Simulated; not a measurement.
# Screening length and gate capacitance of 1T-PtS₂ under a ferroelectric α-Ga₂S₃ layer

A gate acts on a layered semiconductor through whatever voltage the sheets leave unscreened. For 1T-PtS₂ under a ferroelectric Ga₂S₃ layer, a designer would like to know that share before computing the whole stack. Can the polarisabilities of the two free monolayers supply the screening length, and with it the capacitance between two gates and the equivalent oxide thickness? The first attempt below contains an error in the capacitance, which is found and corrected further on.

The stack is hypothetical. Its cells were built from structure types and relaxed, and not every layer in it is known as a free sheet.

## From a sheet's dipole to a capacitance

Two plates carry charge densities ±σ. With no free charge between them, the displacement D = σ is the same at every height, and the field in the empty parts is F₀ = D/ε₀. A sheet with induced dipole p per cell area A lowers the voltage by p/(ε₀A). For small fields p = αF₀, so the voltage drop is reduced by F₀ℓ, with

ℓ = α/(ε₀A)

For a slab of thickness t and permittivity ε the same length is t(1 − 1/ε). A single sheet has no sharp t or ε, but its ℓ is well defined.

Besides the linear response, the model makes an approximation about the neighbours. A uniformly polarised sheet makes no field outside itself, so each layer feels the same F₀ and keeps the response it has when free. This neglects the atomic-scale ripple of the field and any sharing of electrons between sheets. The lengths then add, as for capacitors in series:

V = F₀(d − Σℓ)

C/A = ε₀/(d − Σℓ)

The ferroelectric layer also has a permanent dipole. At fixed polarisation it adds a constant to V, which drops out of the differential capacitance dσ/dV used here.

| quantity | symbol | value | unit | origin |
| --- | --- | --- | --- | --- |
| dipole of a cell per unit field along the normal, free 1T-PtS₂ monolayer, atoms held, small fields | α_a | 0.2678 | e Å²/V | computed [1] |
| area of its cell | A_a | 10.86 | Å² | computed [1] |
| dipole of a cell per unit field along the normal, free alpha-Ga₂S₃ ferroelectric layer monolayer, atoms held, small fields | α_b | 0.4659 | e Å²/V | computed [1] |
| area of its cell | A_b | 11.25 | Å² | computed [1] |
| distance between the outermost atomic planes of the stack | t | 12.00 | Å | computed [1] |
| area of the stack's cell | A_s | 11.08 | Å² | computed [1] |
| distance between the mid-planes of neighbouring sheets | d_12 | 7.796 | Å | computed [2] |
| gap of the stack along its band path | E_g | 0.7852 | eV | computed [2] |
| distance from the outermost atoms to each gate's charge plane | g | 4 | Å | chosen condition |
| relative permittivity of SiO₂ in the definition of the equivalent oxide thickness | ε_ox | 3.9 | – | convention |

[1] Computed: unnamed code, plane-wave DFT, PBE-D3(BJ), built-in PAW; response to a field along the normal, atoms held.

[2] Computed: unnamed code, plane-wave DFT, PBE-D3(BJ), built-in PAW.

Constants: ε_0 = 8.8542×10⁻¹² F/m; e = 1.6022×10⁻¹⁹ C.

## The screening lengths

The vacuum permittivity is first put into units that suit the dipoles:

ε̃₀ = (8.8542×10⁻¹² F/m)/(1.6022×10⁻¹⁹ C) × 10⁻¹⁰ m/Å = 0.005526 e/(V Å)

For PtS₂:

ℓ_a = α_a/(ε̃₀A_a) = 0.2678/(0.005526 × 10.86) = 4.462 Å

For Ga₂S₃:

ℓ_b = α_b/(ε̃₀A_b) = 0.4659/(0.005526 × 11.25) = 7.494 Å

The numerators are in e Å²/V and the denominators in e Å/V, which leaves a length. The stack has

ℓ = ℓ_a + ℓ_b = 4.462 + 7.494 = 11.96 Å

## A first capacitance

The stack fills the space between the gates, so its thickness t = 12.00 Å is taken as the plate distance. With 1 F/m² = 100 µF/cm²,

C/A = ε₀/(t − ℓ) = (8.8542×10⁻¹²)/((12.00 − 11.96) × 10⁻¹⁰) × 100 = 221.4 µF/cm²

This cannot stand. The denominator is 0.04 Å, and t/(t − ℓ) would be an effective permittivity in the hundreds, from electrons alone in a semiconductor. An increase of ℓ by one per cent would even make the capacitance negative.

## The missing distance

The fault lies in t. It runs from one outermost atomic plane to the other, whereas ℓ counts the whole induced dipole, including the part made by electrons that reach beyond those planes. Gates placed at the outer nuclei would stand inside the electron cloud. The charge planes lie a distance g = 4 Å further out on each side, and these gaps are capacitors in series with the stack:

d = t + 2g = 12.00 + 2 × 4 = 20.00 Å

d_v = d − ℓ = 20.00 − 11.96 = 8.040 Å

C/A = ε₀/d_v = (8.8542×10⁻¹²)/(8.040 × 10⁻¹⁰) × 100 = 1.101 µF/cm²

The equivalent oxide thickness is that of an SiO₂ film with the same capacitance:

EOT = ε_ox d_v = 3.9 × 8.040/10 = 3.14 nm

The effective permittivity of the whole space is

ε_eff = d/d_v = 20.00/8.040 = 2.49

At a given gate charge, the voltage is therefore about 40 % of what it would be across the same space left empty.

One choice remains open. In the stack both sheets share a cell of area A_s, which stretches PtS₂ and compresses Ga₂S₃. If each cell keeps its α but takes the common area,

ℓ′ = (α_a + α_b)/(ε̃₀A_s) = (0.2678 + 0.4659)/(0.005526 × 11.08) = 11.98 Å

| step | symbol | value | unit |
| --- | --- | --- | --- |
| vacuum permittivity in e/(V Å) | ε~_0 | 0.005526 | e/(V Å) |
| screening length of the 1T-PtS₂ monolayer | ℓ_a | 4.462 | Å |
| screening length of the alpha-Ga₂S₃ ferroelectric layer monolayer | ℓ_b | 7.494 | Å |
| screening length of the stack | ℓ | 11.96 | Å |
| distance between the gates | d | 20.00 | Å |
| vacuum-equivalent thickness | d_v | 8.040 | Å |
| capacitance per area | C/A | 1.101 | µF/cm² |
| equivalent oxide thickness | EOT | 3.14 | nm |
| effective permittivity of the space between the gates | ε_eff | 2.49 | – |
| the same with each dipole spread over the stack's own cell | ℓ' | 11.98 | Å |

| quantity | model | reference value | unit | model less reference |
| --- | --- | --- | --- | --- |
| screening length; reference: the whole stack in a field, dipole per area over ε₀ times the field | 11.96 | 12.09 (a) | Å | −0.13 (−1.1 %) |
| screening length with the stack's cell area | 11.98 | 12.09 (a) | Å | −0.11 (−0.9 %) |
| capacitance per area; reference: the same gates with the stack's own screening length | 1.101 | 1.119 (a) | µF/cm² | −0.018 (−1.6 %) |

(a) Full calculation, as in [1].

## What the comparison shows

The reference is a calculation at the same level for the whole stack in a uniform field, with no metal present. It tests the adding of the sheets, not the functional. The sum falls short by 0.13 Å, or 1.1 %. For this stack the two free monolayers do supply the electronic screening length to about one per cent, and the capacitance and oxide thickness follow once the positions of the gates are chosen.

Orbital overlap has the right sign: it lets charge move across the van der Waals gap, which separate sheets cannot do. This cause is argued, not isolated by a calculation. The geometry suggests that it should be weak. If each mid-plane lies halfway between its sheet's outer atoms, t and d₁₂ leave about 3.6 Å between the facing sulphur planes, roughly the contact distance of two sulphur atoms that do not bond.

Strain may matter as much. The common area changes ℓ by only 0.02 Å, but this is the remainder of two opposite shifts of about 0.1 Å each. If the strained sheets also change their α, the cancellation need not hold, and the rest could account for much of the miss. That is a conjecture.

The capacitance is not a second test, since its reference uses the same gates with the stack's own ℓ. The miss grows to 1.6 % because the same error in length is now divided by the shorter d_v.

## How far to trust the numbers

The screening length belongs to the stack; the capacitance and oxide thickness belong mostly to the chosen gaps. Of the 8.040 Å in d_v, 8 Å is the space outside the outer atomic planes. Moving both gates out by 1 Å would add about 0.8 nm to the EOT, far more than any error of the additive rule. Real metal gates would also exchange charge with the stack.

The computed gap of 0.7852 eV along the band path supports treating the stack as an insulator at small fields. The rule fails if the gap closes, if carriers fill the sheets, or if the field switches the ferroelectric layer. PBE usually makes gaps too small and so tends to overstate electronic screening. Spin–orbit coupling, left out on both sides, would alter the bands of a platinum compound further. Neither error shows in the comparison.

The next calculation should let the atoms of the whole stack relax in the field, with the polarisation kept in its present direction. The ionic response adds to the electronic one and can be large in a polar sheet such as this Ga₂S₃ layer. It would raise ℓ and the capacitance and lower the equivalent oxide thickness.

Wall times in the study that this comes from, which may hold more runs than are used here (PBE-D3(BJ), k-mesh 18×18×1, cutoff 420 eV), on shared hosts:

| run | formula | atoms | hardware | runs | wall time |
| --- | --- | --- | --- | --- | --- |
| SCF, bands and DOS | Ga2PtS5 | 8 | 2 threads of Intel Xeon at 2.50GHz (Skylake/Cascade Lake) | 1 | 1.8 min |
| SCF and bands | Ga2PtS5 | 8 | 2 threads of Intel Xeon at 2.50GHz (Skylake/Cascade Lake) | 2 | 2 to 2.1 min each |
| SCF, bands and DOS | PtS2 | 3 | 2 threads of Arm Neoverse V2 | 2 | 25 to 27 s each |
| SCF and bands | PtS2 | 3 | 2 threads of Arm Neoverse V2 | 4 | 18 s each |
| SCF, bands and DOS | Ga2S3 | 5 | 2 threads of Arm Neoverse V1 | 1 | 27 s |
| SCF and bands | Ga2S3 | 5 | 2 threads of Arm Neoverse V1 | 2 | 28 to 29 s each |
